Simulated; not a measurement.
# Cr(100) / 5 layers LiF / Cr(100): current against voltage, part 2 of 2

Aim: the current through Cr(100) / 5 layers LiF / Cr(100) against voltage, with the density solved under bias.

unnamed code; plane-wave DFT, PBE+D3(BJ), PAW files; relaxation of a short slab with its lowest layers held; PAW set soft_1 (the session's first sound run).

So far. Step 2 (Relaxation of a short slab): One spacing between layers goes from 2.90 Å at the start to 2.05 Å. The largest force component on a free atom ends at 0.020 eV/Å, under the tolerance of 0.03, after 16 steps.

### 3. Current against voltage

Bulk layers are now laid under and over the relaxed middle, so that the leads repeat exactly. The density is solved on a 7×7 mesh with one point along the slab's normal, since vacuum closes the cell; the transmission takes a finer 18×18 mesh, because tunnelling weighs small parts of the zone. The current is taken at 300 K, and the energy step of 0.036 eV resolves that Fermi function; the density is filled with the wider smearing of 0.1 eV, which the coarser mesh needs. The outer part of each lead acts as a reservoir.

This step: plane-wave DFT, PBE, PAW files; density and current solved under bias between two reservoirs (Landauer), middle relaxed in a short slab, bulk layers laid on; PAW set soft_1.

System of this step: Cr(100) / 5 layers LiF / Cr(100). The cell holds 41 atoms: 31 Cr, 5 F and 5 Li. Cell: a = 2.884 Å, b = 2.884 Å, c = 67.436 Å, α = 90.0°, β = 90.0°, γ = 90.0°. It derives from LiF and Cr. Regions: left lead, 16 atoms (16 Cr); barrier, 10 atoms (5 F and 5 Li); right lead, 15 atoms (15 Cr). Vacuum lies along c.

File input.yaml:

```yaml
crystal:
  lattice:
    - [2.8839, 0.0, 0.0]
    - [0.0, 2.8839, 0.0]
    - [0.0, 0.0, 67.4359885192]
  atoms:
    - { symbol: Cr, position: [0.5, 0.5, 0.1038021412] }
    - { symbol: Cr, position: [0.0, 0.0, 0.1251846408] }
    - { symbol: Cr, position: [0.5, 0.5, 0.1465671404] }
    - { symbol: Cr, position: [0.0, 0.0, 0.1679496401] }
    - { symbol: Cr, position: [0.5, 0.5, 0.1893321397] }
    - { symbol: Cr, position: [0.0, 0.0, 0.2107146393] }
    - { symbol: Cr, position: [0.5, 0.5, 0.232097139] }
    - { symbol: Cr, position: [0.0, 0.0, 0.2534796386] }
    - { symbol: Cr, position: [0.5, 0.5, 0.2748621383] }
    - { symbol: Cr, position: [0.0, 0.0, 0.2962446379] }
    - { symbol: Cr, position: [0.5, 0.5, 0.3176271375] }
    - { symbol: Cr, position: [0.0, 0.0, 0.3390096372] }
    - { symbol: Cr, position: [0.5, 0.5, 0.3603921368] }
    - { symbol: Cr, position: [0.0, 0.0, 0.3817746364] }
    - { symbol: Cr, position: [0.5, 0.5, 0.4037080768] }
    - { symbol: Cr, position: [0.0, 0.0, 0.4215965773] }
    - { symbol: F, position: [0.0, 0.0, 0.4532993153] }
    - { symbol: Li, position: [0.5, 0.5, 0.4519738022] }
    - { symbol: F, position: [0.5, 0.5, 0.482147899] }
    - { symbol: Li, position: [0.0, 0.0, 0.4824348287] }
    - { symbol: F, position: [0.0, 0.0, 0.5114872995] }
    - { symbol: Li, position: [0.5, 0.5, 0.5114875011] }
    - { symbol: F, position: [0.5, 0.5, 0.5407783529] }
    - { symbol: Li, position: [0.0, 0.0, 0.5405986825] }
    - { symbol: F, position: [0.0, 0.0, 0.5696548023] }
    - { symbol: Li, position: [0.5, 0.5, 0.5710063165] }
    - { symbol: Cr, position: [0.0, 0.0, 0.6014616047] }
    - { symbol: Cr, position: [0.5, 0.5, 0.6182253636] }
    - { symbol: Cr, position: [0.0, 0.0, 0.6396078632] }
    - { symbol: Cr, position: [0.5, 0.5, 0.6609903628] }
    - { symbol: Cr, position: [0.0, 0.0, 0.6823728625] }
    - { symbol: Cr, position: [0.5, 0.5, 0.7037553621] }
    - { symbol: Cr, position: [0.0, 0.0, 0.7251378617] }
    - { symbol: Cr, position: [0.5, 0.5, 0.7465203614] }
    - { symbol: Cr, position: [0.0, 0.0, 0.767902861] }
    - { symbol: Cr, position: [0.5, 0.5, 0.7892853607] }
    - { symbol: Cr, position: [0.0, 0.0, 0.8106678603] }
    - { symbol: Cr, position: [0.5, 0.5, 0.8320503599] }
    - { symbol: Cr, position: [0.0, 0.0, 0.8534328596] }
    - { symbol: Cr, position: [0.5, 0.5, 0.8748153592] }
    - { symbol: Cr, position: [0.0, 0.0, 0.8961978588] }
kpoints:
  mp_grid: { grid: [7, 7, 1] }
hamiltonian:
  xc: pbe
  pseudopotentials: { kind: paw, paw: { folder: soft_1 } }
scf:
  occupations: { method: fermi_dirac, width: 0.1 }
  max_iter: 80
output:
  current_voltage:
    leads: [[5, 7], [34, 36]]
    bias: [0.25, 0.5, 1.0]
    kmesh: [18, 18]
    de: 0.036
    electrode_ends: [15, 26]
  write_potential: true
  write_density: true
  volumetric_format: npy
  elf: true
```

Run with:

```console
$ dft run input.yaml --threads 4 --pin off --max-ram 15360MiB --backend cpu --events-out ev --progress --plain --runs-dir out
```

Numbers of over 12 decimals in the logs are rounded to 6 here.

What it wrote:

```text
[...]
Crystal: 41 atoms, lattice volume = 560.857 Å³
Basis set: ecut = 420 eV, 10909 PW (Γ)
Bands: 291, of which v1, the nominal top of the filled ones, is band 242 counted from 1 (241 counted from 0)
Symmetry: 8 space group operations
[...]
k-points: 10 of 49
[...]
SCF iter   1: F=—  HF=-109842.916828 eV  |F-HF|=—  |Δ(HF+E_count)|=         —  Δρ=2.14e-1  dr2=1.51e3  ethr=3.10e-3  ⟨swp⟩=6.7  Hψ=11556  notcnv=0
[...]
SCF iter  18: F=-109783.295431 eV  HF=-109783.295431 eV  |F-HF|=3.96e-8  |Δ(HF+E_count)|=   7.55e-9  Δρ=1.37e-6  dr2=5.17e-8  ethr=2.07e-11  ⟨swp⟩=13.7  Hψ=9934  notcnv=0
SCF 1 converged in 18 iterations: F = -109783.295431 eV  dr2 = 5.17e-8
[...]
bias +0 V, iteration  1: dr2 2.64e-2 eV, mean Fermi level 12.6114 eV
bias +0 V, iteration  2: dr2 7.20e-3 eV, mean Fermi level 12.6148 eV
bias +0 V, iteration  3: dr2 1.91e-3 eV, mean Fermi level 12.6129 eV
bias +0 V, iteration  4: dr2 3.78e-4 eV, mean Fermi level 12.6132 eV
bias +0 V, iteration  5: dr2 5.41e-5 eV, mean Fermi level 12.6135 eV
bias +0 V, iteration  6: dr2 3.84e-6 eV, mean Fermi level 12.6136 eV
bias +0 V, iteration  7: dr2 9.64e-7 eV, mean Fermi level 12.6137 eV
bias +0 V, iteration  8: dr2 1.50e-7 eV, mean Fermi level 12.6137 eV
bias +0 V, iteration  9: dr2 2.07e-8 eV, mean Fermi level 12.6137 eV
bias +0.25 V, iteration  1: dr2 3.73e2 eV, mean Fermi level 12.6105 eV
bias +0.25 V, iteration  2: dr2 8.63e1 eV, mean Fermi level 12.6126 eV
bias +0.25 V, iteration  3: dr2 3.18e0 eV, mean Fermi level 12.6075 eV
bias +0.25 V, iteration  4: dr2 4.15e-2 eV, mean Fermi level 12.6110 eV
bias +0.25 V, iteration  5: dr2 3.36e-3 eV, mean Fermi level 12.6106 eV
bias +0.25 V, iteration  6: dr2 6.71e-4 eV, mean Fermi level 12.6107 eV
bias +0.25 V, iteration  7: dr2 1.84e-4 eV, mean Fermi level 12.6108 eV
bias +0.25 V, iteration  8: dr2 3.92e-5 eV, mean Fermi level 12.6108 eV
bias +0.25 V, iteration  9: dr2 1.29e-5 eV, mean Fermi level 12.6108 eV
bias +0.25 V, iteration 10: dr2 1.69e-6 eV, mean Fermi level 12.6108 eV
bias +0.25 V, iteration 11: dr2 2.20e-7 eV, mean Fermi level 12.6108 eV
bias +0.25 V, iteration 12: dr2 2.11e-8 eV, mean Fermi level 12.6108 eV
bias +0.5 V, iteration  1: dr2 9.71e-6 eV, mean Fermi level 12.6080 eV
bias +0.5 V, iteration  2: dr2 1.02e-6 eV, mean Fermi level 12.6080 eV
bias +0.5 V, iteration  3: dr2 1.02e-6 eV, mean Fermi level 12.6079 eV
bias +0.5 V, iteration  4: dr2 1.26e-6 eV, mean Fermi level 12.6079 eV
bias +0.5 V, iteration  5: dr2 5.22e-7 eV, mean Fermi level 12.6079 eV
bias +0.5 V, iteration  6: dr2 1.42e-7 eV, mean Fermi level 12.6079 eV
bias +0.5 V, iteration  7: dr2 1.41e-8 eV, mean Fermi level 12.6079 eV
bias +1 V, iteration  1: dr2 8.44e-5 eV, mean Fermi level 12.6022 eV
bias +1 V, iteration  2: dr2 2.80e-5 eV, mean Fermi level 12.6021 eV
bias +1 V, iteration  3: dr2 5.87e-6 eV, mean Fermi level 12.6021 eV
bias +1 V, iteration  4: dr2 3.98e-6 eV, mean Fermi level 12.6021 eV
bias +1 V, iteration  5: dr2 1.65e-6 eV, mean Fermi level 12.6020 eV
bias +1 V, iteration  6: dr2 6.78e-7 eV, mean Fermi level 12.6020 eV
bias +1 V, iteration  7: dr2 3.47e-8 eV, mean Fermi level 12.6020 eV
transmission: 219 of 2145 steps passed
transmission: 429 of 2145 steps passed
[...]
transmission: 2145 of 2145 steps passed
[...]
SCF converged after 18 iterations
Free energy (F): -109783.295431 eV
[...]
Internal energy: -109782.214411 eV  (E = F + TS)
E sigma→0 (E₀):  -109782.754921 eV
Entropy (-TS):   -1.081020 eV (-26.366 meV/atom)
Fermi energy:    12.612512 eV
[...]
--- Band table (eV; the first three rows and the last of 10) ---
  k-point 0: bands = [... 238 lower, 12.2900, 12.3302, 12.3867, 12.3867, 12.3989, 12.4344, 12.4349, 12.4967, ... 45 higher]
  k-point 1: bands = [... 238 lower, 12.4775, 12.5116, 12.6131, 12.6204, 12.6209, 12.6978, 12.7103, 12.7208, ... 45 higher]
  k-point 2: bands = [... 238 lower, 12.3918, 12.4571, 12.5220, 12.6488, 12.7303, 12.7498, 12.7790, 12.8564, ... 45 higher]
  k-point 9: bands = [... 238 lower, 13.2812, 13.3024, 13.3512, 13.4421, 13.5229, 13.5233, 13.5243, 13.5244, ... 45 higher]
--- Current–voltage curve ---
  leads      : [5, 7] from 7.00 to 25.75 and [34, 36] from 41.69 to 60.44 Å, reservoirs outside 18.93 and 48.51
  electrodes : end at 28.43 and 40.56 Å
  density    : 551 bands, filled at a thermal energy of 1.000e-1 eV; current at 300 K
  bias (V)   current (A)   every other point   every other energy   edges, levels   drop (V)   electrons moved   misfit (meV)   iterations
        +0      0.0000e0            0.0000e0             0.0000e0        0.0000e0     +0.000            0.00e0           68.9   9
     +0.25    7.1283e-12          1.0157e-11           7.1449e-12      2.3076e-10     +0.249           1.42e-3           68.4   12
      +0.5    1.7290e-11          1.9861e-11           1.7391e-11      2.5572e-10     +0.498           2.84e-3           67.8   7
        +1    2.0774e-11          1.6429e-11           2.0478e-11       2.1209e-9     +0.996           5.69e-3           66.8   7
  At 0 V the conductance is 2.2621e-11 S, 2.7198e8 S/m².
```

Elapsed: 37 min, on 4 threads of Arm Neoverse V1, shared host; peak memory 7.2 GiB.

In the SCF lines HF is the Harris–Foulkes energy and dr2 the Hartree energy of the density residual, in eV; the loop may stop once dr2 is under the threshold and the program's other checks hold. Hψ counts applications of the Hamiltonian.

This step gave:

```yaml
free_energy: -109783.2954 eV
energy_at_zero_smearing: -109782.7549 eV
fermi_energy: 12.61 eV
conductance_at_0_v: 2.72e8 S/m²
conductance_at_0_v_per_cell: 2.92e-7 G₀
current_at_0p25_v: 7.13e-12 A
voltage_drop_at_0p25_v: 0.2490 V
current_at_0p5_v: 1.73e-11 A
voltage_drop_at_0p5_v: 0.4981 V
current_at_1_v: 2.08e-11 A
voltage_drop_at_1_v: 0.9964 V
cell_area: 8.317 Å²
i_v_at_the_lowest_positive_bias_per_cell: 3.68e-7 G₀
```

Cell area 8.317 Å². Table of current through one cell, I by bias:

| bias (V) | current through one cell, I (pA) |
| --- | --- |
| 0.000 | 0 |
| 0.250 | 7.13 |
| 0.500 | 17.3 |
| 1.000 | 20.8 |

Curves for up to five of the biases; the window between the two Fermi levels is ±V/2. Transmission per spin, zone mean against energy, zero at the mean Fermi level; read off at these points:

| energy (eV) | 0 V | 0.25 V | 0.5 V | 1 V |
| --- | --- | --- | --- | --- |
| -0.792 | - | - | - | 8.0e-7 |
| -0.720 | - | - | - | 1.7e-6 |
| -0.648 | - | - | - | 4.1e-7 |
| -0.540 | - | - | 8.5e-7 | 3.2e-7 |
| -0.468 | - | - | 8.8e-7 | 3.5e-7 |
| -0.396 | - | 1.2e-6 | 5.8e-7 | 4.2e-7 |
| -0.324 | - | 9.1e-7 | 4.5e-7 | 3.4e-7 |
| -0.252 | 6.4e-6 | 5.6e-7 | 5.1e-7 | 3.7e-7 |
| -0.144 | 4.3e-7 | 4.5e-7 | 8.2e-7 | 3.6e-7 |
| -0.072 | 2.7e-7 | 5.7e-7 | 5.4e-7 | 3.4e-7 |
| 0.000 | 2.6e-7 | 2.5e-7 | 5.4e-7 | 3.1e-7 |
| 0.072 | 3.9e-7 | 2.3e-7 | 3.1e-7 | 2.3e-7 |
| 0.144 | 2.9e-7 | 2.6e-7 | 2.0e-7 | 2.0e-7 |
| 0.252 | 2.9e-7 | 2.5e-7 | 1.8e-7 | 2.2e-7 |
| 0.324 | - | 1.8e-7 | 1.4e-7 | 1.2e-7 |
| 0.396 | - | 1.6e-7 | 1.3e-7 | 5.0e-8 |
| 0.468 | - | - | 9.4e-8 | 3.9e-8 |
| 0.540 | - | - | 7.2e-8 | 4.4e-8 |
| 0.648 | - | - | - | 1.8e-8 |
| 0.720 | - | - | - | 5.4e-8 |
| 0.792 | - | - | - | 8.2e-8 |

Table of open channels of the leads at 0 V, zone mean by energy, zero at the Fermi level:

| energy (eV) | channels left | channels right |
| --- | --- | --- |
| -0.288 | 1.19 | 1.22 |
| -0.252 | 1.22 | 1.22 |
| -0.216 | 1.19 | 1.22 |
| -0.180 | 1.23 | 1.19 |
| -0.144 | 1.23 | 1.23 |
| -0.108 | 1.31 | 1.28 |
| -0.072 | 1.43 | 1.40 |
| -0.036 | 1.35 | 1.41 |
| 0.000 | 1.29 | 1.31 |
| 0.036 | 1.34 | 1.29 |
| 0.072 | 1.33 | 1.36 |
| 0.108 | 1.33 | 1.38 |
| 0.144 | 1.34 | 1.34 |
| 0.180 | 1.28 | 1.35 |
| 0.216 | 1.55 | 1.55 |
| 0.252 | 1.60 | 1.60 |
| 0.288 | 1.69 | 1.62 |

Hartree potential energy less that at 0 V, planar mean against z:

| z (Å) | 0.25 V (eV) | 0.5 V (eV) | 1 V (eV) |
| --- | --- | --- | --- |
| 0.0 | -0.0036 | -0.00713 | -0.0132 |
| 2.5 | 0.0603 | 0.120 | 0.242 |
| 5.0 | 0.117 | 0.234 | 0.469 |
| 7.5 | 0.122 | 0.244 | 0.488 |
| 10.0 | 0.122 | 0.244 | 0.489 |
| 12.5 | 0.122 | 0.244 | 0.488 |
| 15.0 | 0.122 | 0.244 | 0.488 |
| 17.5 | 0.122 | 0.244 | 0.487 |
| 20.0 | 0.122 | 0.244 | 0.489 |
| 22.5 | 0.122 | 0.244 | 0.489 |
| 25.0 | 0.122 | 0.244 | 0.488 |
| 27.5 | 0.122 | 0.244 | 0.488 |
| 30.0 | 0.105 | 0.210 | 0.420 |
| 32.5 | 0.0470 | 0.0941 | 0.188 |
| 35.0 | -0.0138 | -0.0276 | -0.0553 |
| 37.5 | -0.0780 | -0.156 | -0.312 |
| 40.0 | -0.127 | -0.255 | -0.510 |
| 42.5 | -0.128 | -0.255 | -0.511 |
| 45.0 | -0.128 | -0.255 | -0.511 |
| 47.5 | -0.127 | -0.254 | -0.509 |
| 50.0 | -0.127 | -0.253 | -0.507 |
| 52.5 | -0.128 | -0.255 | -0.510 |
| 55.0 | -0.128 | -0.256 | -0.512 |
| 57.5 | -0.128 | -0.256 | -0.513 |
| 60.0 | -0.127 | -0.255 | -0.511 |
| 62.5 | -0.123 | -0.245 | -0.490 |
| 65.0 | -0.0658 | -0.131 | -0.262 |

Electrostatic potential energy in the ca plane at fractional y = 0.000, with atoms of Cr and F and Li within 0.2 Å of it. With pseudopotentials it is smooth inside the atoms' cores, unlike the true potential.

Ten even steps from '0' (-28 eV) to '9' (14 eV), each cell a mean:
```
98312148983121489512227820069621597101885126
99632379996323799842258985699866899757998668
99987899999878999987789999999999999999999999
99999999999999999999999999999999999999999999
99999999999999999999999999999999999999999999
99854589998546899964579998999988999989999889
99511159984112599621138941289743699413996447
98324238982232389413316710059510487000784005
```
Columns run along c (16.0 Å, from fractional 0.32 to 0.56 of the cell; values clipped at the 3rd and 97th percentile), rows up along a (2.9 Å). Atoms in or near the plane, at fractional coordinates: Cr at (0.34, 0.00), Cr at (0.38, 0.00), Cr at (0.42, 0.00), F at (0.45, 0.00), Li at (0.48, 0.00), F at (0.51, 0.00), Li at (0.54, 0.00).

Valence density in the ca plane at fractional y = 0.000, with atoms of Cr and F and Li within 0.2 Å of it. It is the smooth field of the valence electrons, not physical close to the nuclei.

Ten steps, logarithmic in the rise over the least value, from '0' (0 e/Å³) to '9' (19 e/Å³), each cell a mean:
```
79852114898422379852368741266214786313651257
46531112565211246531135420011002453100210124
22211111222111222210011100000000111000000001
11111111111111111110000000000000000000000000
11111111111111122110000000000000000000000000
34321112343211234321123210000001232100000013
68742113687322267741256631144113665202530146
89952114898522379962378841377314897315862258
```
Columns run along c (16.0 Å, from fractional 0.33 to 0.57 of the cell), rows up along a (2.9 Å). Atoms in or near the plane, at fractional coordinates: Cr at (0.34, 0.00), Cr at (0.38, 0.00), Cr at (0.42, 0.00), F at (0.45, 0.00), Li at (0.48, 0.00), F at (0.51, 0.00), Li at (0.54, 0.00), F at (0.57, 0.00).

ELF in the ca plane at fractional y = 0.000, with atoms of Cr and F and Li within 0.2 Å of it. It is the smooth field of the valence electrons, not physical close to the nuclei.

Values in units of 1e-1, 5 rows by 16 columns, each cell a mean:
```
2.4 3.0 6.7 7.3 2.5 2.7 7.0 6.4 3.2 5.1 2.9 5.7 3.2 3.0 6.1 3.0
0.3 0.2 3.0 3.7 0.2 0.2 3.2 2.9 1.6 2.5 4.3 1.9 3.3 4.2 1.9 3.5
0.2 0.2 0.5 0.6 0.2 0.2 0.5 0.7 2.9 4.2 4.4 3.5 4.4 4.5 3.6 4.5
0.5 0.3 4.7 5.6 0.4 0.3 5.1 4.6 1.6 2.7 3.9 2.4 2.9 3.8 2.5 3.1
3.6 4.6 6.8 7.1 3.8 4.2 7.0 6.4 3.8 6.2 2.5 6.9 3.5 2.7 7.4 3.0
```
Columns run along c (16.0 Å, from fractional 0.47 to 0.70 of the cell), rows up along a (2.9 Å). Atoms in or near the plane, at fractional coordinates: Li at (0.48, 0.00), F at (0.51, 0.00), Li at (0.54, 0.00), F at (0.57, 0.00), Cr at (0.60, 0.00), Cr at (0.64, 0.00), Cr at (0.68, 0.00).

The biased cycles converged, and the potential of a lead differs from one period to the next by at most 69 meV, more than the few hundredths of an eV wanted.

By hand: at 1 V the transmission averages 2.6e-7 per spin between −V/2 and V/2, so I ≈ G0 T V = 7.748×10⁻⁵ S × 2.6e-7 × 1 V = 2.0e-11 A, against 2.1e-11 A from the program's sum.

### 4. Differences of the sweep

This step: plane-wave DFT, PBE, PAW files; density and current solved under bias between two reservoirs (Landauer), differences of the sweep; PAW set soft_1.

Table of dI/dV by differences by bias:

| bias (V) | dI/dV by differences (G0 a cell) |
| --- | --- |
| 0.125 | 3.7e-7 |
| 0.375 | 5.2e-7 |
| 0.750 | 9.0e-8 |

### 5. Results

- conductance at 0 V: 2.7e8 S/m²
- current density at 0.25 V: 85708400 A/m²
- current density at 0.5 V: 2.08e8 A/m²
- current density at 1 V: 2.50e8 A/m²
- voltage drop at 1 V: 0.996 V

The junction passes 2.5e8 A/m² at 1 V and has a conductance of 2.7e8 S/m² at 0 V. With 2.9e-7 G0 per surface cell the junction is in the tunnelling regime. 99.6 % of the bias falls between the cuts in the two leads at 1 V, the rest at the reservoirs. I/V changes by a factor of 0.73 from 0.25 to 1 V: the curve is uneven. The conductance at 0 V is 0.79 times I/V at 0.25 V: the 0 V transmission averaged over ±0.125 eV is 3.1e-7; the step from there to 3.7e-7 is the change of the transmission under bias. Inside the window of the last bias the transmission varies by a factor of 11, so the current hangs on where the levels lie against the Fermi energies. The leads' potential fails to repeat by up to 69 meV, more than the few hundredths of an eV wanted. The program's estimate of what unresolved edges and levels may hide is 102 times the current at worst; it passes a fifth at 0.25, 0.5 and 1 V, so those currents, and ratios taken from them, are uncertain by as much. On every other k-point the current differs by up to 42 % (at 0.25 V), so the mesh isn't converged. A semilocal functional makes the barrier's gap too small, which is expected to leave the current too high. The runs have no spin polarisation, although Cr can order magnetically, which would change the channels. The LiF is strained by 1.3 % in plane.

[Logs are printed without paths, hosts, clocks, repeated set-up lines and the standing remarks that a program may print on its own settings, such as how far it seeks lower states.]

[Hosts, paths, dates, database ids (printed as entryN), source tags and the programs' standing remarks are cut or masked in the printed files.]
